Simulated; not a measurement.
**TiC/MgO/Ag: the effect of an inserted layer**

The clean TiC/MgO/Ag junction against two with a changed interface. The lower electrode is TiC rock salt(001), the upper one Ag fcc(001); the barrier is MgO rock salt(001) (non-polar). In the first transport cell, after relaxation, the nearest pair of electrode and barrier is C–Mg at 2.27 Å, along the normal, at the lower face and Ag–O at 2.64 Å, along the normal, at the upper one. Added layers are forced onto the same net, whatever their own spacing. All share a net of side 3.005 Å, which strains the lower electrode by -1.8 %, the upper one by +2.4 % and the barrier by +0.0 %, against typed lattice constants near PBE's. The first steps treat the bulk electrodes alone.

Program: an electronic-structure code. Level of theory: PBE DFT, plane waves, PAW files, in the first sound run; inputs show where later runs differ. Results are calculated unless marked as measured.

## Step 1: The structure

Symmetry: I4/mmm, No. 139, tetragonal system. The conventional cell has a = 3.005 Å, b = 3.005 Å, c = 4.386 Å, α = 90.00°, β = 90.00°, γ = 90.00°. C has 6 Ti at 2.12 to 2.19 Å nearest. Nearest to Ti lie 6 C at 2.12 to 2.19 Å. Farther neighbours are not listed.

## Step 2: The strained electrode, 4 atoms, electrode TiC rock salt(001)

The electrode is held to the junction's net and relaxed along the normal; its spacing is used for the ideal lead layers.

input.yaml reads:

```yaml
crystal:
  lattice:
    - [3.005, 0.0, 0.0]
    - [0.0, 3.005, 0.0]
    - [0.0, 0.0, 4.3862017715]
  atoms:
    - { symbol: C, position: [0.0, 0.0, 0.0] }
    - { symbol: Ti, position: [0.5, 0.5, 0.0] }
    - { symbol: C, position: [0.5, 0.5, 0.5] }
    - { symbol: Ti, position: [0.0, 0.0, 0.5] }
kpoints:
  mp_grid: { grid: [12, 12, 7] }
scf:
  occupations: { method: fermi_dirac, width: 0.1 }
  max_iter: 150
hamiltonian:
  xc: pbe
relax:
  f_tol: 0.01
  max_steps: 40
  cell: { fix: [a, b, angles] }
```

Command:

```sh
> dft run input.yaml --threads 4 --pin off --max-ram 12288MiB --backend cpu --events-out ev --progress --plain --runs-dir out
```

Numbers of over 12 decimals in the logs are rounded to 6 here.

What it wrote:

```text
Engine: dft, aarch64-unknown-linux-gnu
Pseudopotentials: kind: paw
Pseudopotential: C, paw, valence charge 4, recommended cutoff 420 eV (normal), C.paw
Pseudopotential: Ti, paw, valence charge 12, recommended cutoff 420 eV (normal), Ti.paw
Functional definition: PBE
  parameter kappa = 0.804
  parameter beta = 0.066725
  exchange = pbe_x(kappa = kappa, mu = beta*pi^2/3)
  correlation = pbe_c(beta = beta)
Crystal: 4 atoms, lattice volume = 39.608 Å³
Basis set: ecut = 420 eV, 767 PW (Γ), exchange–correlation on 48×48×60 points (8 copies of the dense FFT grid, shifted against one another)
Bands: 20, of which v1, the nominal top of the filled ones, is band 16 counted from 1 (15 counted from 0)
Symmetry: 32 space group operations
Space group: I4/mmm (ITA 139), of the structure as read, at distance tolerance 3.4e-5 Å
k-points: 112 of 1008
Non-local potential: C, projectors of the file, l = 0: 2, l = 1: 2, l = 2: 1
Non-local potential: Ti, projectors of the file, l = 0: 3, l = 1: 2, l = 2: 3, l = 3: 1
PAW form: soft (Blöchl's): semilocal exchange-correlation on the pseudo side does not see the compensation charge
PAW one-centre angular grid: C, 110 points (default); XC on 64 Gauss nodes
PAW one-centre angular grid: Ti, 590 points (default); XC on 64 Gauss nodes
Initial density: superposition of atomic densities (neutral atoms: chi_scale 0, normalization atom), corrected by the library's trained network
Initial wavefunctions: pseudopotential atomic-orbital guess
Functional: x = pbe(κ = 0.804, μ = 0.219515), c = pbe(β = 0.066725)
SCF iter   1: F=—  HF=-5504.497871 eV  |F-HF|=—  |Δ(HF+E_count)|=         —  Δρ=3.89e-3  dr2=4.56e-3  ethr=1.77e-3  ⟨swp⟩=4.6  Hψ=8518  notcnv=0
preconditioner: auto → Kerker (q_TF=auto, 2.633 Å⁻¹)  [metal: Δε(μ)=0.078 eV  Ē_g=6.884 eV  σ=0.100 eV  W_gap=0.19  n_scr=14 (ndim 8)  ℏωp=23.6 eV  f_vac=0.000  D(μ)=0.51/eV (n_scr^D=2)]
SCF iter   2: F=—  HF=-5504.497070 eV  |F-HF|=—  |Δ(HF+E_count)|=   8.02e-4  Δρ=1.83e-3  dr2=7.24e-4  ethr=1.42e-5  ⟨swp⟩=1.5  Hψ=3287  notcnv=0
SCF iter   3: F=—  HF=-5504.497066 eV  |F-HF|=—  |Δ(HF+E_count)|=   3.17e-6  Δρ=5.58e-4  dr2=7.77e-5  ethr=2.26e-6  ⟨swp⟩=2.0  Hψ=2574  notcnv=0
SCF iter   4: F=—  HF=-5504.497047 eV  |F-HF|=—  |Δ(HF+E_count)|=   1.95e-5  Δρ=9.18e-5  dr2=2.10e-6  ethr=2.43e-7  ⟨swp⟩=2.7  Hψ=3223  notcnv=0
iter 5 did not close the SCF: its close was put off for the readings that it lacked (scf_convergence_deferred on its scf_iter line)
SCF iter   5: F=-5504.497048 eV  HF=-5504.497048 eV  |F-HF|=2.16e-8  |Δ(HF+E_count)|=   5.94e-7  Δρ=1.49e-5  dr2=4.46e-8  ethr=6.56e-9  ⟨swp⟩=2.5  Hψ=3022  notcnv=0
SCF iter   6: F=-5504.497048 eV  HF=-5504.497048 eV  |F-HF|=7.92e-10  |Δ(HF+E_count)|=   2.92e-8  Δρ=2.15e-6  dr2=6.60e-10  ethr=1.39e-10  ⟨swp⟩=2.0  Hψ=6953  notcnv=0
SCF 1 converged in 6 iterations: F = -5504.497048 eV  dr2 = 6.60e-10
  greatest PAW one-centre occupation: 0.999 electrons in one spin orbital (limit 2), on the Ti atom at site 3 (counted from 0), in its partial waves of l = 0
relax step   1: F+E_penalty+E_count = -5504.49704755 eV  Δ(F+E_penalty+E_count) = +0.000e0 eV  max|allowed force component| = 4.339e-29 eV/Å  Δτ_max = 0.0000 Å  P = +7.532 GPa  Ω = 39.608 Å³  fix = [a, b, alpha, beta, gamma]  reactions: a +11.993, b +11.993 GPa  (6 SCF iters, dr2 threshold 1.00e-7 eV, accepted)
Crystal: 4 atoms, lattice volume = 39.537 Å³
Initial density: handed on by an earlier stage of this run
Initial wavefunctions: those handed on with the density
iter 1 solved again at ethr=3.84e-7 eV; its pass at ethr=3.10e-3 eV (dr2=1.23e-4 eV) is discarded
SCF iter   1: F=—  HF=-5504.497646 eV  |F-HF|=—  |Δ(HF+E_count)|=         —  Δρ=5.68e-4  dr2=1.35e-4  ethr=3.84e-7  ⟨swp⟩=2.1  Hψ=12866  notcnv=0
preconditioner: auto → Kerker (q_TF=auto, 2.634 Å⁻¹)  [metal: Δε(μ)=0.093 eV  Ē_g=6.919 eV  σ=0.100 eV  W_gap=0.23  n_scr=14 (ndim 8)  ℏωp=23.6 eV  f_vac=0.000  D(μ)=0.50/eV (n_scr^D=2)]
SCF iter   2: F=—  HF=-5504.497602 eV  |F-HF|=—  |Δ(HF+E_count)|=   4.38e-5  Δρ=2.56e-4  dr2=2.53e-5  ethr=3.84e-7  ⟨swp⟩=2.0  Hψ=2755  notcnv=0
SCF iter   3: F=—  HF=-5504.497594 eV  |F-HF|=—  |Δ(HF+E_count)|=   8.34e-6  Δρ=6.86e-5  dr2=1.93e-6  ethr=7.90e-8  ⟨swp⟩=2.3  Hψ=2912  notcnv=0
iter 4 did not close the SCF: its close was put off for the readings that it lacked (scf_convergence_deferred on its scf_iter line)
SCF iter   4: F=-5504.497593 eV  HF=-5504.497593 eV  |F-HF|=1.75e-8  |Δ(HF+E_count)|=   6.12e-7  Δρ=1.54e-5  dr2=6.46e-8  ethr=6.02e-9  ⟨swp⟩=2.1  Hψ=3043  notcnv=0
iter 5 did not close the SCF: its close was put off for the readings that it lacked (scf_convergence_deferred on its scf_iter line)
SCF iter   5: F=-5504.497593 eV  HF=-5504.497593 eV  |F-HF|=4.27e-10  |Δ(HF+E_count)|=   1.40e-9  Δρ=3.96e-6  dr2=3.42e-9  ethr=2.02e-10  ⟨swp⟩=2.9  Hψ=4024  notcnv=0
SCF iter   6: F=-5504.497593 eV  HF=-5504.497593 eV  |F-HF|=2.09e-11  |Δ(HF+E_count)|=  5.32e-10  Δρ=3.91e-7  dr2=3.02e-11  ethr=1.07e-11  ⟨swp⟩=1.0  Hψ=6068  notcnv=0
SCF 2 converged in 6 iterations: F = -5504.497593 eV  dr2 = 3.02e-11
relax step   2: F+E_penalty+E_count = -5504.49759301 eV  Δ(F+E_penalty+E_count) = -5.455e-4 eV  max|allowed force component| = 3.624e-30 eV/Å  Δτ_max = 0.0000 Å  P = +7.981 GPa  Ω = 39.537 Å³  energy of the carried Pulay correction = +1.217e-4 eV  fix = [a, b, alpha, beta, gamma]  reactions: a +12.235, b +12.235 GPa  (6 SCF iters, dr2 threshold 4.00e-7 eV, accepted)
Crystal: 4 atoms, lattice volume = 39.494 Å³
iter 1 solved again at ethr=1.44e-7 eV; its pass at ethr=3.10e-3 eV (dr2=4.61e-5 eV) is discarded
SCF iter   1: F=—  HF=-5504.497767 eV  |F-HF|=—  |Δ(HF+E_count)|=         —  Δρ=3.48e-4  dr2=5.06e-5  ethr=1.44e-7  ⟨swp⟩=2.1  Hψ=12834  notcnv=0
preconditioner: auto → Kerker (q_TF=auto, 2.634 Å⁻¹)  [metal: Δε(μ)=0.086 eV  Ē_g=6.924 eV  σ=0.100 eV  W_gap=0.21  n_scr=14 (ndim 8)  ℏωp=23.6 eV  f_vac=0.000  D(μ)=0.50/eV (n_scr^D=2)]
SCF iter   2: F=—  HF=-5504.497740 eV  |F-HF|=—  |Δ(HF+E_count)|=   2.71e-5  Δρ=1.56e-4  dr2=9.40e-6  ethr=1.44e-7  ⟨swp⟩=2.0  Hψ=2761  notcnv=0
SCF iter   3: F=—  HF=-5504.497737 eV  |F-HF|=—  |Δ(HF+E_count)|=   3.09e-6  Δρ=4.21e-5  dr2=7.26e-7  ethr=2.94e-8  ⟨swp⟩=2.3  Hψ=2925  notcnv=0
iter 4 did not close the SCF: its close was put off for the readings that it lacked (scf_convergence_deferred on its scf_iter line)
SCF iter   4: F=-5504.497737 eV  HF=-5504.497737 eV  |F-HF|=6.47e-9  |Δ(HF+E_count)|=   2.30e-7  Δρ=9.44e-6  dr2=2.40e-8  ethr=2.27e-9  ⟨swp⟩=2.1  Hψ=3046  notcnv=0
iter 5 did not close the SCF: its close was put off for the readings that it lacked (scf_convergence_deferred on its scf_iter line)
SCF iter   5: F=-5504.497737 eV  HF=-5504.497737 eV  |F-HF|=1.41e-10  |Δ(HF+E_count)|=  4.30e-10  Δρ=2.43e-6  dr2=1.27e-9  ethr=7.51e-11  ⟨swp⟩=2.9  Hψ=4096  notcnv=0
SCF iter   6: F=-5504.497737 eV  HF=-5504.497737 eV  |F-HF|=9.09e-12  |Δ(HF+E_count)|=  2.06e-10  Δρ=2.40e-7  dr2=1.13e-11  ethr=3.98e-12  ⟨swp⟩=1.0  Hψ=6020  notcnv=0
SCF 3 converged in 6 iterations: F = -5504.497737 eV  dr2 = 1.13e-11
relax step   3: F+E_penalty+E_count = -5504.49773692 eV  Δ(F+E_penalty+E_count) = -1.439e-4 eV  max|allowed force component| = 4.536e-30 eV/Å  Δτ_max = 0.0000 Å  P = +8.258 GPa  Ω = 39.494 Å³  energy of the carried Pulay correction = +1.959e-4 eV  fix = [a, b, alpha, beta, gamma]  reactions: a +12.383, b +12.383 GPa  (6 SCF iters, dr2 threshold 4.00e-7 eV, accepted)
Initial wavefunctions: pseudopotential atomic-orbital guess (no wavefunctions were taken with the density)
iter 1 solved again at ethr=1.85e-9 eV; its pass at ethr=3.10e-3 eV (dr2=5.91e-7 eV) is discarded
SCF iter   1: F=—  HF=-5504.497543 eV  |F-HF|=—  |Δ(HF+E_count)|=         —  Δρ=1.42e-5  dr2=1.14e-8  ethr=1.85e-9  ⟨swp⟩=3.3  Hψ=15668  notcnv=0
preconditioner: auto → Kerker (q_TF=auto, 2.634 Å⁻¹)  [metal: Δε(μ)=0.084 eV  Ē_g=6.922 eV  σ=0.100 eV  W_gap=0.20  n_scr=14 (ndim 8)  ℏωp=23.6 eV  f_vac=0.000  D(μ)=0.50/eV (n_scr^D=2)]
SCF iter   2: F=—  HF=-5504.497526 eV  |F-HF|=—  |Δ(HF+E_count)|=   1.64e-5  Δρ=9.03e-6  dr2=5.42e-9  ethr=3.55e-11  ⟨swp⟩=2.2  Hψ=4115  notcnv=0
SCF iter   3: F=—  HF=-5504.497526 eV  |F-HF|=—  |Δ(HF+E_count)|=   1.24e-8  Δρ=2.00e-6  dr2=1.23e-9  ethr=1.69e-11  ⟨swp⟩=2.0  Hψ=3152  notcnv=0
SCF iter   4: F=—  HF=-5504.497526 eV  |F-HF|=—  |Δ(HF+E_count)|=  4.46e-11  Δρ=6.22e-7  dr2=9.01e-11  ethr=3.84e-12  ⟨swp⟩=2.1  Hψ=2841  notcnv=0
iter 5 did not close the SCF: its close was put off for the readings that it lacked (scf_convergence_deferred on its scf_iter line)
SCF iter   5: F=-5504.497526 eV  HF=-5504.497526 eV  |F-HF|=1.82e-12  |Δ(HF+E_count)|=  1.64e-11  Δρ=2.47e-7  dr2=9.77e-12  ethr=1.00e-12  ⟨swp⟩=1.0  Hψ=2241  notcnv=0
iter 6 did not close the SCF: its close was put off for the readings that it lacked (scf_convergence_deferred on its scf_iter line)
SCF iter   6: F=-5504.497526 eV  HF=-5504.497526 eV  |F-HF|=9.09e-13  |Δ(HF+E_count)|=  6.37e-12  Δρ=8.55e-8  dr2=1.06e-12  ethr=1.00e-12  ⟨swp⟩=1.0  Hψ=2240  notcnv=0
iter 7 did not close the SCF: its close was put off for the readings that it lacked (scf_convergence_deferred on its scf_iter line)
SCF iter   7: F=-5504.497526 eV  HF=-5504.497526 eV  |F-HF|=2.73e-12  |Δ(HF+E_count)|=  9.09e-13  Δρ=2.22e-8  dr2=7.99e-14  ethr=1.00e-12  ⟨swp⟩=1.0  Hψ=2240  notcnv=0
iter 8 did not close the SCF: its close was put off for the readings that it lacked (scf_convergence_deferred on its scf_iter line)
SCF iter   8: F=-5504.497526 eV  HF=-5504.497526 eV  |F-HF|=9.09e-13  |Δ(HF+E_count)|=  2.73e-12  Δρ=6.95e-9  dr2=1.03e-14  ethr=1.00e-12  ⟨swp⟩=1.0  Hψ=2240  notcnv=0
SCF iter   9: F=-5504.497526 eV  HF=-5504.497526 eV  |F-HF|=0.00e0  |Δ(HF+E_count)|=  9.09e-13  Δρ=1.59e-9  dr2=2.19e-16  ethr=1.00e-12  ⟨swp⟩=1.2  Hψ=4972  notcnv=0
SCF 4 converged in 9 iterations: F = -5504.497526 eV  dr2 = 2.19e-16
relax step   4: F+E_penalty+E_count = -5504.49752632 eV  Δ(F+E_penalty+E_count) = +2.106e-4 eV  max|allowed force component| = 6.903e-30 eV/Å  Δτ_max = 0.0000 Å  P = +8.252 GPa  Ω = 39.494 Å³  fix = [a, b, alpha, beta, gamma]  reactions: a +12.379, b +12.379 GPa  stress off target by 1.14e-3 GPa on what of the cell is left free  SCF on the basis re-selected at this cell (its energy is not comparable with the rows above)  (9 SCF iters)
basis re-selected at this cell: Δ(F+E_penalty+E_count) = +2.106e-4 eV, ΔP = -0.006 GPa vs the last step (what re-selecting the basis moved, of the pressure what is left beyond the Pulay correction that the steps carried, after the strain that the cell walked since its last selection, with what the two solves' SCF thresholds leave and, on support functions, any second-order correction that the steps lacked; it is no m [...]
SCF converged after 9 iterations
Free energy (F): -5504.497526 eV
Harris-Foulkes:  -5504.497526 eV  (|F-HF|=0.00e0)
Internal energy: -5504.479757 eV  (E = F + TS)
E sigma→0 (E₀):  -5504.488642 eV
Entropy (-TS):   -0.017769 eV (-4.442 meV/atom)
Fermi energy:    15.201183 eV
--- Per-component energies (eV) ---
  E_band       = -205.744414
  E_kinetic    = 728.432065
  E_local      = -1517.919658  (includes V_loc(G=0)·N_el)
  E_nonlocal   = 64.250918
  E_hartree    = 620.126433
  E_xc         = -295.920161
  E_vxc        = -369.653731  (∫ρ·V_xc dr)
  E_paw        = -2290.935697  (= ΣΔE_a)
  E_vpaw       = -351.107146  (= ΣTr[D̂ρ^β])
  E_aug_tail   = 0.000271  (compensation charges beyond the density's cutoff)
  E_ewald      = -2812.513928
  E_smearing   = -0.017769  (= −TS)
  E_closure    = 0.000000  (closes the sum)
  Σ components = -5504.497526   (vs F -5504.497526, Δ=0.00e0)
--- Forces (eV/Å), atoms counted from 1 ---
  atom   1  C      0.00000000    -0.00000000    -0.00000000
  atom   2  Ti    -0.00000000    -0.00000000    -0.00000000
  atom   3  C     -0.00000000     0.00000000     0.00000000
  atom   4  Ti    -0.00000000     0.00000000    -0.00000000
  max |Σ_I F_I| component: 2.29e-29 eV/Å
--- Stress (GPa, compression-positive) ---
       12.378705       0.000000      -0.000000
        0.000000      12.378705       0.000000
       -0.000000       0.000000      -0.001143
  P = ⅓ Tr σ = 8.2521 GPa (82.521 kbar)
--- Relaxed structure (3 steps of the walk, 3 accepted, 1 SCFs on fresh bases) ---
  F+E_penalty+E_count = -5504.49752632 eV   max|allowed force component| = 6.903e-30 eV/Å   (the final SCF, on the basis selected at the relaxed cell)
  cell:  # Å, volume = 39.4937 Å³
    - [3.005, 0, 0]
    - [0, 3.005, 0]
    - [0, 0, 4.373603]
  atoms:
    - { symbol: C, position: [0.0, 0, 0] }
    - { symbol: Ti, position: [0.5, 0.5, 0] }
    - { symbol: C, position: [0.5, 0.5, 0.500000] }
    - { symbol: Ti, position: [0, 0, 0.500000] }
```

The job ended after 5.5 s (4 threads of Arm Neoverse V1, shared host; peak memory 0.39 GiB; 20 s of CPU time).

The steps of the relaxation:

| step | energy less that of the first step (eV) | largest force component (eV/Å) | pressure (GPa) | volume (Å³) |
| --- | --- | --- | --- | --- |
| 1 | 0.0000 | 0.0000 | 7.53 | 39.61 |
| 2 | -0.0005 | 0.0000 | 7.98 | 39.54 |
| 3 | -0.0007 | 0.0000 | 8.26 | 39.49 |
| 4* | -0.0005 | 0.0000 | 8.25 | 39.49 |

Relaxation steps marked * repeat the geometry before them on a plane-wave basis chosen anew for their cell, so energy and pressure can jump there.

The run keeps the 32 symmetry operations that it works with, so distortions that break them were not tested.

| conventional cell, symmetrised | before | after | change |
| --- | --- | --- | --- |
| a (Å) | 3.005 | 3.005 | +0.0 % |
| b (Å) | 3.005 | 3.005 | +0.0 % |
| c (Å) | 4.386 | 4.374 | -0.3 % |
| volume (Å³/atom) | 9.90 | 9.87 | -0.3 % |

The relaxed structure:

```cif
data_structure
_symmetry_space_group_name_H-M 'P 1'
_symmetry_Int_Tables_number 1
_cell_length_a 3.0050
_cell_length_b 3.0050
_cell_length_c 4.3736
_cell_angle_alpha 90.000
_cell_angle_beta 90.000
_cell_angle_gamma 90.000
_cell_volume 39.49
loop_
_atom_site_label
_atom_site_type_symbol
_atom_site_fract_x
_atom_site_fract_y
_atom_site_fract_z
_atom_site_occupancy
C1 C 0.00000 0.00000 0.00000 1
Ti2 Ti 0.50000 0.50000 0.00000 1
C3 C 0.50000 0.50000 0.50000 1
Ti4 Ti 0.00000 0.00000 0.50000 1
```

Numbers from this step:

```
free energy  : -5504.4975 eV
Fermi energy : 15.20 eV
pressure     : 8.252 GPa
```

The cell shrank by 0.3 % in volume.

## Step 3: Layer spacing of the electrode, 2 atoms, electrode Ag fcc(001)

System of this step: Ag. Symmetry: I4/mmm, No. 139, tetragonal system. The conventional cell has a = 3.005 Å, b = 3.005 Å, c = 4.080 Å, α = 90.00°, β = 90.00°, γ = 90.00°. Ag has 12 Ag at 2.95 to 3.00 Å nearest.

The electrode is held to the junction's net and relaxed along the normal; its spacing is used for the ideal lead layers.

input.yaml, the sections that differ from step 2:

```yaml
crystal:
  lattice:
    - [3.005, 0.0, 0.0]
    - [0.0, 3.005, 0.0]
    - [0.0, 0.0, 4.0802017715]
  atoms:
    - { symbol: Ag, position: [0.0, 0.0, 0.0] }
    - { symbol: Ag, position: [0.5, 0.5, 0.5] }
kpoints:
  mp_grid: { grid: [12, 12, 8] }
# scf, hamiltonian, relax: as in step 2
```

What it wrote:

```text
[...]
Crystal: 2 atoms, lattice volume = 36.844 Å³
Basis set: ecut = 420 eV, 709 PW (Γ), exchange–correlation on 48×48×60 points (8 copies of the dense FFT grid, shifted against one another)
Bands: 23, of which v1, the nominal top of the filled ones, is band 19 counted from 1 (18 counted from 0)
Symmetry: 32 space group operations
[...]
k-points: 140 of 1152
[...]
SCF iter   1: F=—  HF=-15181.104373 eV  |F-HF|=—  |Δ(HF+E_count)|=         —  Δρ=9.03e-4  dr2=9.95e-5  ethr=1.77e-3  ⟨swp⟩=4.6  Hψ=11776  notcnv=0
[...]
SCF iter   6: F=-15181.105138 eV  HF=-15181.105138 eV  |F-HF|=3.27e-11  |Δ(HF+E_count)|=  8.80e-10  Δρ=6.17e-7  dr2=1.26e-10  ethr=8.77e-12  ⟨swp⟩=1.5  Hψ=8464  notcnv=0
SCF 1 converged in 6 iterations: F = -15181.105138 eV  dr2 = 1.26e-10
[...]
relax step   1: F+E_penalty+E_count = -15181.10513807 eV  Δ(F+E_penalty+E_count) = +0.000e0 eV  max|allowed force component| = 3.155e-30 eV/Å  Δτ_max = 0.0000 Å  P = -2.662 GPa  Ω = 36.844 Å³  fix = [a, b, alpha, beta, gamma]  reactions: a -2.869, b -2.869 GPa  (6 SCF iters, dr2 threshold 1.00e-7 eV, accepted)
Crystal: 2 atoms, lattice volume = 36.019 Å³
Basis set: ecut = 420 eV, 693 PW (Γ), exchange–correlation on 48×48×60 points (8 copies of the dense FFT grid, shifted against one another)
[...]
SCF iter   5: F=-15181.111483 eV  HF=-15181.111483 eV  |F-HF|=1.62e-8  |Δ(HF+E_count)|=   4.96e-7  Δρ=1.74e-5  dr2=9.19e-8  ethr=5.26e-10  ⟨swp⟩=4.0  Hψ=10602  notcnv=0
SCF 2 converged in 5 iterations: F = -15181.111483 eV  dr2 = 9.19e-8
relax step   2: F+E_penalty+E_count = -15181.11148316 eV  Δ(F+E_penalty+E_count) = -6.345e-3 eV  max|allowed force component| = 3.846e-29 eV/Å  Δτ_max = 0.0000 Å  P = -0.797 GPa  Ω = 36.019 Å³  energy of the carried Pulay correction = +3.250e-4 eV  fix = [a, b, alpha, beta, gamma]  reactions: a -1.175, b -1.175 GPa  (5 SCF iters, dr2 threshold 2.00e-7 eV, accepted)
Basis set: ecut = 420 eV, 693 PW (Γ), exchange–correlation on 48×48×54 points (8 copies of the dense FFT grid, shifted against one another)
[...]
SCF iter   6: F=-15181.111132 eV  HF=-15181.111132 eV  |F-HF|=0.00e0  |Δ(HF+E_count)|=  2.55e-11  Δρ=8.22e-8  dr2=1.49e-12  ethr=1.00e-12  ⟨swp⟩=5.0  Hψ=13178  notcnv=0
SCF 3 converged in 6 iterations: F = -15181.111132 eV  dr2 = 1.49e-12
relax step   3: F+E_penalty+E_count = -15181.11113227 eV  Δ(F+E_penalty+E_count) = +3.509e-4 eV  max|allowed force component| = 7.494e-30 eV/Å  Δτ_max = 0.0000 Å  P = -0.792 GPa  Ω = 36.019 Å³  fix = [a, b, alpha, beta, gamma]  reactions: a -1.171, b -1.171 GPa  stress off target by 3.41e-2 GPa on what of the cell is left free  SCF on the basis re-selected at this cell (its energy is not comparable with the rows above)  (6 SCF iters)
[...]
SCF converged after 6 iterations
Free energy (F): -15181.111132 eV
[...]
Internal energy: -15181.094983 eV  (E = F + TS)
E sigma→0 (E₀):  -15181.103057 eV
Entropy (-TS):   -0.016150 eV (-8.075 meV/atom)
Fermi energy:    16.199173 eV
[...]
--- Stress (GPa, compression-positive) ---
       -1.170974      -0.000000      -0.000000
       -0.000000      -1.170974       0.000000
       -0.000000       0.000000      -0.034135
  P = ⅓ Tr σ = -0.7920 GPa (-7.920 kbar)
--- Relaxed structure (2 steps of the walk, 2 accepted, 1 SCFs on fresh bases) ---
[...]
cell:  # Å, volume = 36.0189 Å³
    - [3.005, 0, 0]
    - [0, 3.005, 0]
    - [0, 0, 3.988796]
  atoms:
    - { symbol: Ag, position: [0.0, 0.0, 0.0] }
    - { symbol: Ag, position: [0.500000, 0.500000, 0.5] }
```

The job ended after 3.9 s (4 threads; peak memory 0.41 GiB; 15 s of CPU time).

Step by step:

| step | energy less that of the first step (eV) | largest force component (eV/Å) | pressure (GPa) | volume (Å³) |
| --- | --- | --- | --- | --- |
| 1 | 0.0000 | 0.0000 | -2.66 | 36.84 |
| 2 | -0.0063 | 0.0000 | -0.80 | 36.02 |
| 3* | -0.0060 | 0.0000 | -0.79 | 36.02 |

Relaxation steps marked * repeat the geometry before them on a plane-wave basis chosen anew for their cell, so energy and pressure can jump there.

The run keeps the 32 symmetry operations that it works with, so distortions that break them were not tested.

| conventional cell, symmetrised | before | after | change |
| --- | --- | --- | --- |
| a (Å) | 3.005 | 3.005 | +0.0 % |
| b (Å) | 3.005 | 3.005 | +0.0 % |
| c (Å) | 4.080 | 3.989 | -2.2 % |
| volume (Å³/atom) | 18.42 | 18.01 | -2.2 % |

Final coordinates:

```
Ag
1.0
     3.00500    0.00000    0.00000
     0.00000    3.00500    0.00000
     0.00000    0.00000    3.98880
Ag
2
Direct
  0.00000 0.00000 0.00000
  0.50000 0.50000 0.50000
```

This step gave:

```
free energy  : -15181.1111 eV
Fermi energy : 16.20 eV
pressure     : -0.7920 GPa
```

The cell shrank by 2.2 % in volume.

(Continued in part 2 of 6.)

[Logs are printed without paths, hosts, clocks, repeated set-up lines and the standing remarks that a program may print on its own settings, such as how far it seeks lower states.]

[Hosts, paths, dates, database ids (printed as entryN), source tags and the programs' standing remarks are cut or masked in the printed files.]
